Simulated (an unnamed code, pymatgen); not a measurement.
**ZnMo: how the pattern answers strain component xz (engineering shear)**

Space group P4/nmm (no. 129, origin choice 1), a = 2.6476 Å, c = 8.6186 Å.

| site | atom | x | y | z |
| --- | --- | --- | --- | --- |
| 2c | Mo | 1/2 | 0 | 0.3646 |
| 2c | Zn | 1/2 | 0 | 0.8806 |

A made-up structure: cell and coordinates come from a PBE relaxation of a made-up starting structure.

Simulated with pymatgen: kinematic powder X-ray diffraction, neutral independent atoms without anomalous dispersion, Lorentz-polarisation factor of an unpolarised beam without monochromator; isotropic B of 0.57 Å² (Mo) and 0.74 Å² (Zn).

Radiation: Cu Kα (mean) X-rays, λ = 1.54184 Å; lines of intensity 1 or more. The frame has x along a, y in the ab plane and z along c*. The series: strain component xz (engineering shear), fractional coordinates held.

Lines within 0.002° are merged and each list is scaled to its strongest, cut at its first lines and, in the strained lists, at 1. Unstrained pattern:

```
 2θ (°)   d (Å)      I  hkl
 10.264  8.6186    4.4  001
 31.132  2.8729    2.5  003
 35.469  2.5309    3.2  101
 39.966  2.2559  100.0  102
 41.930  2.1546   20.8  004
 48.634  1.8722   27.3  110
 58.879  1.5685    1.4  113
 64.508  1.4446    1.8  105
 66.119  1.4132   18.6  114
 71.232  1.3238    7.6  200
 75.264  1.2626   11.4  106
 84.942  1.1417   17.8  212
 86.232  1.1279    8.3  204
 91.383  1.0773    1.6  008
104.352  0.9760    1.3  215
110.886  0.9361    3.0  220
111.301  0.9338    4.8  118
115.081  0.9137   10.6  216
117.758  0.9005    1.1  109
```

Strain +0.005: cell a = 2.6476 Å, b = 2.6476 Å, c = 8.6186 Å, α = 90.00°, β = 89.71°, γ = 90.00°; space group P2_1/m.

```csv
2θ (°),I,hkl
10.264,8.9,001
31.132,4.9,003
35.417,1.6,101
35.469,3.2,011
35.520,1.6,1 0 -1
39.873,50.4,102
39.966,100.0,012
40.059,49.6,1 0 -2
41.930,41.6,004
48.634,54.6,110
58.774,1.4,113
58.984,1.4,1 1 -3
64.509,1.8,015
65.989,18.7,114
66.250,18.5,1 1 -4
71.232,15.3,"020, 200"
75.080,5.8,106
75.265,11.4,016
75.450,5.7,1 0 -6
84.823,8.9,212
84.882,8.9,122
85.002,8.9,1 2 -2
85.062,8.9,2 1 -2
85.994,4.2,204
86.233,8.3,024
86.473,4.1,2 0 -4
```

Strain +0.02: cell a = 2.6478 Å, b = 2.6476 Å, c = 8.6190 Å, α = 90.00°, β = 88.85°, γ = 90.00°; space group P2_1/m.

| 2θ (°) | I | hkl |
| --- | --- | --- |
| 10.265 | 8.9 | 001 |
| 31.137 | 4.9 | 003 |
| 35.268 | 1.6 | 101 |
| 35.469 | 3.2 | 011 |
| 35.679 | 1.6 | 1 0 -1 |
| 39.599 | 51.4 | 102 |
| 39.968 | 100.0 | 012 |
| 40.342 | 48.6 | 1 0 -2 |
| 41.936 | 41.6 | 004 |
| 48.638 | 54.6 | 110 |
| 58.466 | 1.5 | 113 |
| 59.302 | 1.4 | 1 1 -3 |
| 64.516 | 1.8 | 015 |
| 65.604 | 19.1 | 114 |
| 66.648 | 18.1 | 1 1 -4 |
| 71.232 | 7.6 | 020 |
| 71.244 | 7.6 | 200 |
| 74.536 | 5.9 | 106 |
| 75.275 | 11.4 | 016 |
| 76.017 | 5.5 | 1 0 -6 |
| 84.475 | 9.1 | 212 |
| 84.706 | 9.0 | 122 |
| 85.185 | 8.8 | 1 2 -2 |
| 85.291 | 4.2 | 204 |
| 85.434 | 8.8 | 2 1 -2 |
| 86.237 | 8.3 | 024 |

At strain +0.02, 102 at 39.966° splits into 39.599° (102), 39.968° (012) and 40.342° (1 0 -2); 110 at 48.634° hardly moves; 004 at 41.930° hardly moves; 114 at 66.119° splits into 65.604° (114) and 66.648° (1 1 -4). The symmetry falls from P4/nmm to P2_1/m. A line shifts by Δ(2θ) = −2 tan θ Δd/d, more at high angle for equal Δd/d.

Q: Which strain, of the same component and sign, gives the pattern below?

| 2θ (°) | I |
| --- | --- |
| 10.264 | 8.9 |
| 31.133 | 4.9 |
| 35.367 | 1.6 |
| 35.469 | 3.2 |
| 35.573 | 1.6 |
| 39.781 | 50.7 |
| 39.966 | 100.0 |
| 40.153 | 49.3 |
| 41.931 | 41.6 |
| 48.635 | 54.6 |
| 58.671 | 1.4 |
| 59.089 | 1.4 |
| 64.510 | 1.8 |
| 65.860 | 18.9 |
| 66.382 | 18.4 |
| 71.232 | 7.6 |
| 71.235 | 7.6 |
| 74.897 | 5.8 |

The line 106 stands at 75.080° for +0.005 and 74.536° for +0.02. Here it is at 74.897°, which interpolates to +0.0100. Strain +0.01; cell a = 2.6477 Å, b = 2.6476 Å, c = 8.6187 Å, α = 90.00°, β = 89.43°, γ = 90.00°.

Measured cost of this study's runs, whether or not they are used above (ZnMo), all on 4 threads of AMD EPYC 7B13 (Zen 3), shared host:

| program | run | level | atoms | k-mesh | cutoff | runs | wall time |
| --- | --- | --- | --- | --- | --- | --- | --- |
| pymatgen | X-ray powder pattern | – | – | – | – | 3 | 1.3 to 1.4 s each |
| unnamed code | cell relaxation | PBE | 4 | 10×10×3 | 420 eV | 1 | 9.7 s |

[Logs are printed without paths, hosts, clocks, repeated set-up lines and the standing remarks that a program may print on its own settings, such as how far it seeks lower states.]

[A formula made up here can match a known compound.]
